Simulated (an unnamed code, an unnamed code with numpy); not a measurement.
# Band extrema and thermoelectric coefficients of BN (3C polytype, cell built by hand), part 2 of 2

Aim: where do the bands of BN (3C polytype, cell built by hand) have their extrema, how heavy are electrons and holes, and what Seebeck coefficient follows?

unnamed code; DFT r2SCAN, scalar-relativistic, plane waves, PAW; PAW set soft_1.

So far, gap on the ground-state mesh (eV): step 2 (a first look on a coarse mesh) 5.00; step 3 (relaxing cell and atoms, k-mesh 10×10×10, smearing width 0.02 eV) 4.99. The relaxed cell has a = 3.609 Å (conventional setting).

**6. Effective masses**

Central differences along 13 directions give the curvature at each extremum. Two step lengths are used, which the caption names.

File input.yaml:

```yaml
crystal:
  lattice:
    - [0.0, 1.8043826694, 1.8043826694]
    - [1.8043826694, 0.0, 1.8043826694]
    - [1.8043826694, 1.8043826694, 0.0]
  atoms:
    - { symbol: B, position: [0.0, 0.0, 0.0] }
    - { symbol: "N", position: [0.75, 0.75, 0.75] }
kpoints:
  mp_grid: { grid: [10, 10, 10] }
hamiltonian:
  xc: r2scan
  pseudopotentials: { kind: paw, paw: { folder: soft_1 } }
scf:
  occupations: { method: gaussian, width: 0.01 }
  n_extra_bands: 8
output:
  eigenvalues: true
  eigenstates:
    kpoints:
      - [0.0, -0.5, -0.5]
      - [0.0, -0.497702589, -0.497702589]
      - [0.002297411, -0.5, -0.497702589]
      - [0.002297411, -0.497702589, -0.5]
      - [0.001624515, -0.498375485, -0.49675097]
      - [-0.001624515, -0.498375485, -0.5]
      - [0.001624515, -0.49675097, -0.498375485]
      - [-0.001624515, -0.5, -0.498375485]
      [... 98 more points cut here ...]
basis:
  ecutwfc: 600.0
checkpoint:
  read: start.run
  write: ck
  compress: false
  write_wavefunctions: false
  write_every: 100000
```

The run is started by

```console
$ dft run input.yaml --threads 4 --pin off --max-ram 9216MiB --backend cpu --events-out ev --progress --plain --runs-dir out
```

Numbers of over 12 decimals in the logs are rounded to 6 here.

What it wrote:

```text
[...]
Crystal: 2 atoms, lattice volume = 11.749 Å³
Basis set: ecut = 600 eV, 387 PW (Γ), exchange–correlation on 96×96×96 points (64 copies of the dense FFT grid, shifted against one another)
Bands: 12, of which v1, the nominal top of the filled ones, is band 4 counted from 1 (3 counted from 0)
Symmetry: 24 space group operations
[...]
k-points: 47 of 1000 (time reversal used)
[...]
SCF iter   2: F=-544.011368 eV  HF=-544.011368 eV  |F-HF|=2.27e-13  |Δ(HF+E_count)|=  1.11e-10  Δρ=4.60e-8  dr2=1.39e-13  dr2_τ=6.99e-14  ethr=1.00e-12  ⟨swp⟩=2.5  Hψ=1188  notcnv=0
SCF 1 converged in 2 iterations: F = -544.011368 eV  dr2 = 1.39e-13
[...]
SCF converged after 2 iterations
Free energy (F): -544.011368 eV
[...]
Internal energy: -544.011368 eV  (E = F + TS)
E sigma→0 (E₀):  -544.011368 eV
Fermi energy:    13.578414 eV
[...]
--- Band table (eV; the first three rows and the last of 47) ---
  k-point 0: bands = [-10.2704, 11.0812, 11.0812, 11.0812, 20.6622, 20.6622, 20.6622, 22.1813, ... 4 higher]
  k-point 1: bands = [-10.0177, 9.7508, 10.8183, 10.8183, 20.9427, 21.0668, 21.0668, 23.0294, ... 4 higher]
  k-point 2: bands = [-9.2752, 6.9052, 10.2248, 10.2248, 21.2977, 21.9037, 21.9037, 24.8393, ... 4 higher]
  k-point 46: bands = [-4.2640, 2.7791, 4.2157, 4.5044, 20.5679, 24.9688, 26.2818, 28.2472, ... 4 higher]
```

The job ended after 2.8 s (4 threads of Intel Xeon at 2.50GHz (Skylake/Cascade Lake), shared host; peak memory 0.33 GiB; 8.1 s of CPU time).

This step gave:

* gap: 4.995 eV
* least direct gap at the extrema: 9.581 eV

Principal masses from central differences at 0.008 and 0.03 1/Å; none where several bands meet, where no mass tensor could be fitted or where the gap at the point is too small for a parabola. Band extrema:

| band | point | k1 | k2 | k3 | valleys in the zone | degeneracy | E - E_VBM (eV) | direct gap there (eV) | m1 (m_e) | m2 (m_e) | m3 (m_e) | DOS mass of one valley (m_e) | conductivity mass (m_e) | non-parabolicity (1/eV) |
| --- | --- | --- | --- | --- | --- | --- | --- | --- | --- | --- | --- | --- | --- | --- |
| conduction | X | 0 | -0.5 | -0.5 | 3 | 1 | 4.995 | 10.11 | 0.291 | 0.291 | 0.871 | 0.42 | 0.375 | - |
| valence | Γ | 0 | 0 | 0 | 1 | 3 | 0 | 9.581 | - | - | - | - | - | - |

Cartesian directions of the cell. Directional masses, by row:

| band | point | branch from the edge | offset from the edge (eV) | m along 100 (m_e) | m along 010 (m_e) | m along 001 (m_e) | m along 110 (m_e) | m along 101 (m_e) | m along 011 (m_e) | m along 111 (m_e) |
| --- | --- | --- | --- | --- | --- | --- | --- | --- | --- | --- |
| conduction | X | 1 | 0 | 0.871 | 0.291 | 0.291 | 0.437 | 0.437 | 0.292 | 0.375 |
| valence | Γ | 1 | 0 | 0.504 | 0.504 | 0.504 | 3.72 | 3.72 | 3.72 | 1.21 |
| valence | Γ | 2 | 0 | 0.504 | 0.504 | 0.504 | 0.511 | 0.511 | 0.511 | 1.21 |
| valence | Γ | 3 | 0 | 0.445 | 0.445 | 0.445 | 0.258 | 0.258 | 0.258 | 0.219 |

The band alignment (eV, zero at the valence-band maximum):

|  | energy (eV) |
| --- | --- |
| conduction X | 4.99 |
| valence Γ | 0.00 |
| valence Γ | 0.00 |
| valence Γ | 0.00 |

The refined gap is 4.995 eV, within a few meV of the value on the ground-state mesh. The valence top is threefold here, which spin–orbit coupling would split.

**7. Boltzmann transport at constant relaxation time**

The bands are interpolated by star functions and summed on a fine mesh. With rigid bands and one relaxation time τ, the Seebeck coefficient is free of τ and the conductivities scale with it.

This step: DFT r2SCAN, scalar-relativistic, plane waves, PAW; PAW set soft_1 (unnamed code with numpy post-processing).

This step gave:

```
hole density-of-states mass at 300 K     : 1.6 m_e, all valleys
electron density-of-states mass at 300 K : 0.863 m_e, all valleys; rough where light
gap used                                 : 4.995 eV
```

Rigid bands, constant relaxation time; rows that the mesh does not resolve are left out; x, y and z agree. Transport, by row, the first 40 of 46 rows:

| T (K) | doping (cm^-3, + holes) | mu - E_VBM (eV) | S x (uV/K) | sigma/tau x (1/(Ω m s)) | kappa_e/tau x (W/(m K s)) | S² sigma/tau x (W/(m K² s)) | R_H, B along z (cm³/C) | Lorenz number (1e-8 V²/K²) | conductivity mass (m_e) | minority/majority carriers | mean S with tau ~ 1/DOS (uV/K) |
| --- | --- | --- | --- | --- | --- | --- | --- | --- | --- | --- | --- |
| 300 | -1.00e21 | 5.394 | -27.9 | 6.88e19 | 4.94e14 | 5.34e10 | -0.00574 | 2.39 | 0.41 | 1.30e-92 | -17.2 |
| 300 | -3.00e20 | 5.175 | -58.1 | 2.15e19 | 1.48e14 | 7.26e10 | -0.0192 | 2.3 | 0.393 | 2.00e-88 | -42.5 |
| 300 | -3.00e19 | 5.018 | -193.4 | 2.20e18 | 1.30e13 | 8.24e10 | -0.192 | 1.97 | 0.384 | 8.60e-85 | -147.3 |
| 300 | -1.00e19 | 4.981 | -280.6 | 7.37e17 | 4.22e12 | 5.80e10 | -0.576 | 1.91 | 0.382 | 1.10e-83 | -230.4 |
| 300 | -3.00e18 | 4.947 | -381.6 | 2.22e17 | 1.25e12 | 3.23e10 | -1.92 | 1.88 | 0.382 | 1.40e-82 | -329.8 |
| 300 | -1.00e18 | 4.917 | -475.5 | 7.39e16 | 4.15e11 | 1.67e10 | -5.76 | 1.87 | 0.381 | 1.30e-81 | -423.1 |
| 300 | -1.00e17 | 4.857 | -673.5 | 7.39e15 | 4.15e10 | 3.35e9 | -57.6 | 1.87 | 0.381 | 1.30e-79 | -621 |
| 300 | 1.00e17 | 0.1611 | 776.8 | 4.49e15 | 3.20e10 | 2.71e9 | 60.9 | 2.38 | 0.628 | 1.30e-79 | 691.2 |
| 300 | 1.00e18 | 0.1014 | 578.6 | 4.49e16 | 3.20e11 | 1.50e10 | 6.08 | 2.38 | 0.627 | 1.30e-81 | 492.9 |
| 300 | 3.00e18 | 0.0727 | 484.4 | 1.35e17 | 9.63e11 | 3.17e10 | 2.02 | 2.38 | 0.626 | 1.40e-82 | 398.4 |
| 300 | 1.00e19 | 0.0403 | 382.3 | 4.52e17 | 3.23e12 | 6.61e10 | 0.603 | 2.38 | 0.623 | 1.20e-83 | 295.5 |
| 300 | 3.00e19 | 0.0084 | 292.7 | 1.37e18 | 9.80e12 | 1.17e11 | 0.197 | 2.38 | 0.617 | 1.20e-84 | 203.7 |
| 300 | 3.00e20 | -0.0817 | 140.4 | 1.39e19 | 8.77e13 | 2.75e11 | 0.0175 | 2.1 | 0.607 | 3.50e-87 | 77.1 |
| 300 | 1.00e21 | -0.1667 | 67.3 | 4.56e19 | 2.92e14 | 2.06e11 | 0.00481 | 2.13 | 0.618 | 4.00e-89 | 55.6 |
| 600 | -1.00e21 | 5.388 | -52.9 | 6.84e19 | 9.50e14 | 1.92e11 | -0.00574 | 2.32 | 0.412 | 9.80e-47 | -33.1 |
| 600 | -3.00e20 | 5.164 | -108.7 | 2.14e19 | 2.71e14 | 2.52e11 | -0.0192 | 2.12 | 0.396 | 2.50e-44 | -78.3 |
| 600 | -1.00e20 | 5.052 | -182.6 | 7.21e18 | 8.51e13 | 2.40e11 | -0.0575 | 1.97 | 0.391 | 6.60e-43 | -141.5 |
| 600 | -3.00e19 | 4.969 | -277.6 | 2.18e18 | 2.47e13 | 1.68e11 | -0.192 | 1.89 | 0.389 | 1.10e-41 | -230.2 |
| 600 | -1.00e19 | 4.906 | -369.6 | 7.26e17 | 8.13e12 | 9.92e10 | -0.575 | 1.87 | 0.388 | 1.10e-40 | -320 |
| 600 | -3.00e18 | 4.842 | -472.4 | 2.18e17 | 2.43e12 | 4.86e10 | -1.92 | 1.86 | 0.388 | 1.30e-39 | -422 |
| 600 | -1.00e18 | 4.785 | -566.8 | 7.27e16 | 8.09e11 | 2.33e10 | -5.76 | 1.86 | 0.388 | 1.20e-38 | -516.2 |
| 600 | -1.00e17 | 4.665 | -765 | 7.27e15 | 8.09e10 | 4.25e9 | -57.6 | 1.85 | 0.388 | 1.20e-36 | -714.4 |
| 600 | 1.00e17 | 0.3872 | 886.8 | 4.57e15 | 5.11e10 | 3.59e9 | 52.9 | 1.87 | 0.617 | 1.20e-36 | 807.8 |
| 600 | 1.00e18 | 0.268 | 688.4 | 4.57e16 | 5.11e11 | 2.16e10 | 5.28 | 1.87 | 0.617 | 1.20e-38 | 609.5 |
| 600 | 3.00e18 | 0.2111 | 593.8 | 1.37e17 | 1.53e12 | 4.83e10 | 1.76 | 1.87 | 0.617 | 1.30e-39 | 515.1 |
| 600 | 1.00e19 | 0.1482 | 490.4 | 4.57e17 | 5.11e12 | 1.10e11 | 0.527 | 1.86 | 0.617 | 1.10e-40 | 412.3 |
| 600 | 3.00e19 | 0.0898 | 396.8 | 1.37e18 | 1.53e13 | 2.16e11 | 0.175 | 1.86 | 0.617 | 1.20e-41 | 320.4 |
| 600 | 1.00e20 | 0.0222 | 296.3 | 4.57e18 | 5.05e13 | 4.01e11 | 0.0518 | 1.84 | 0.617 | 1.00e-42 | 226 |
| 600 | 3.00e20 | -0.0487 | 208.4 | 1.37e19 | 1.50e14 | 5.94e11 | 0.0168 | 1.82 | 0.618 | 8.50e-44 | 154.9 |
| 600 | 1.00e21 | -0.1561 | 118.3 | 4.47e19 | 5.20e14 | 6.26e11 | 0.00481 | 1.94 | 0.63 | 3.20e-45 | 93.2 |
| 900 | -1.00e21 | 5.38 | -77.7 | 6.79e19 | 1.35e15 | 4.10e11 | -0.00574 | 2.22 | 0.415 | 2.80e-31 | -49.7 |
| 900 | -3.00e20 | 5.143 | -147.8 | 2.11e19 | 3.83e14 | 4.62e11 | -0.0192 | 2.01 | 0.4 | 1.90e-29 | -110.8 |
| 900 | -1.00e20 | 5.012 | -229.9 | 7.13e18 | 1.22e14 | 3.77e11 | -0.0575 | 1.91 | 0.395 | 3.20e-28 | -186.3 |
| 900 | -3.00e19 | 4.902 | -328.8 | 2.15e18 | 3.60e13 | 2.32e11 | -0.192 | 1.86 | 0.394 | 4.40e-27 | -281.6 |
| 900 | -1.00e19 | 4.812 | -422 | 7.17e17 | 1.19e13 | 1.28e11 | -0.575 | 1.85 | 0.393 | 4.20e-26 | -373.6 |
| 900 | -3.00e18 | 4.717 | -525.3 | 2.15e17 | 3.57e12 | 5.94e10 | -1.92 | 1.84 | 0.393 | 4.70e-25 | -476.4 |
| 900 | -1.00e18 | 4.631 | -619.8 | 7.17e16 | 1.19e12 | 2.76e10 | -5.75 | 1.84 | 0.393 | 4.30e-24 | -570.8 |
| 900 | -1.00e17 | 4.452 | -818.1 | 7.17e15 | 1.19e11 | 4.80e9 | -57.5 | 1.84 | 0.393 | 4.30e-22 | -769.1 |
| 900 | 1.00e17 | 0.6367 | 937 | 4.48e15 | 6.93e10 | 3.94e9 | 50.3 | 1.72 | 0.628 | 4.30e-22 | 877.4 |
| 900 | 1.00e18 | 0.4581 | 738.6 | 4.48e16 | 6.93e11 | 2.45e10 | 5.03 | 1.72 | 0.628 | 4.30e-24 | 679.1 |

Mean of the diagonal. The Seebeck coefficient by p-type doping:

| p-type doping (cm^-3) | 300 K (μV/K) | 600 K (μV/K) | 900 K (μV/K) |
| --- | --- | --- | --- |
| 1.0e17 | 777 | 887 | 937 |
| 1.0e18 | 579 | 688 | 739 |
| 3.0e18 | 484 | 594 | 644 |
| 1.0e19 | 382 | 490 | 540 |
| 3.0e19 | 293 | 397 | 446 |
| 1.0e20 | - | 296 | 343 |
| 3.0e20 | 140 | 208 | 252 |
| 1.0e21 | 67.3 | 118 | 156 |

Density of states against energy, zero at the valence-band maximum; read off at these points:

| energy (eV) | density of states (states/eV/cell) |
| --- | --- |
| -1.4 | 0.39 |
| -1.2 | 0.345 |
| -1.0 | 0.306 |
| -0.8 | 0.246 |
| -0.6 | 0.219 |
| -0.4 | 0.164 |
| -0.2 | 0.124 |
| 0.0 | 0.0085 |
| 0.2 | 0 |
| 0.4 | 0 |
| 0.6 | 0 |
| 0.8 | 0 |
| 1.0 | 0 |
| 1.2 | 0 |
| 1.4 | 0 |
| 1.6 | 0 |
| 1.8 | 0 |
| 2.0 | 0 |
| 2.2 | 0 |
| 2.4 | 0 |
| 2.6 | 0 |
| 2.8 | 0 |
| 3.0 | 0 |
| 3.2 | 0 |
| 3.4 | 0 |
| 3.6 | 0 |
| 3.8 | 0 |
| 4.0 | 0 |
| 4.2 | 0 |
| 4.4 | 0 |
| 4.6 | 0 |
| 4.8 | 0 |
| 5.0 | 0.0055 |
| 5.2 | 0.0330 |
| 5.4 | 0.0475 |
| 5.6 | 0.0585 |
| 5.8 | 0.0720 |
| 6.0 | 0.0825 |
| 6.2 | 0.0985 |
| 6.4 | 0.116 |

Settings: bands on 18×18×18 points, 1247 star functions (5 a point), sums on 108×108×108; no shift of the gap.

The thermal density-of-states mass of electrons, 0.86 mₑ, agrees with 0.87 mₑ from the curvature and the valley count.

**8. What came out**

```json
{
 "gap": "4.995 eV, indirect",
 "valence-band maximum": "Γ",
 "conduction-band minimum": "X",
 "electron masses (mₑ)": "0.291, 0.291, 0.871",
 "electron valleys": "3",
 "hole masses along [100], from the top branch down (mₑ)": "0.504, 0.504, 0.445",
 "hole masses along [111], from the top branch down (mₑ)": "1.21, 1.21, 0.219",
 "Seebeck coefficient at 300 K, n-type 1e19 cm⁻³ (x, y, z)": "-281, -281, -281 µV/K",
 "Seebeck coefficient at 300 K, p-type 1e19 cm⁻³ (x, y, z)": "382, 382, 382 µV/K"
}
```

**Reading.** BN (3C polytype, cell built by hand) has an indirect gap of 4.99 eV at this level, from Γ to X, with conductivity masses of 0.38 mₑ (from the curvature) for electrons and 0.63 mₑ (thermal average) for holes. The conduction valley is anisotropic: its heaviest mass is 3.0 times its lightest. The valence top is 3-fold degenerate, so holes have several branches whose masses depend on direction. Between 1e17 and 1e18 cm⁻³ the Seebeck coefficient of holes falls by 198 µV/K, the (k/e) ln 10 = 198 µV/K a decade of a non-degenerate gas. At 300 K and 1e18 cm⁻³ the holes give a Lorenz number of 2.38e-8 V²/K², against 1.86e-8 for one parabolic band: non-parabolic or further bands raise it, and so does an edge that the interpolation resolves poorly, so the value is rough. Semilocal functionals usually give gaps that are too small, and light masses that are too light along with them. Without spin–orbit coupling the valence top is threefold; the coupling would split off one band and change the heavy-hole masses. The PAW files were made for PBE, whichever functional acts on the valence electrons. The cell was built by hand with ideal stacking and relaxed free-standing, without a substrate.

[Launcher and loader lines and one remark on files are left out of these logs.]

[Logs are printed without paths, hosts, clocks, repeated set-up lines and the standing remarks that a program may print on its own settings, such as how far it seeks lower states.]

[Hosts, paths, dates, database ids (printed as entryN), source tags and the programs' standing remarks are cut or masked in the printed files.]
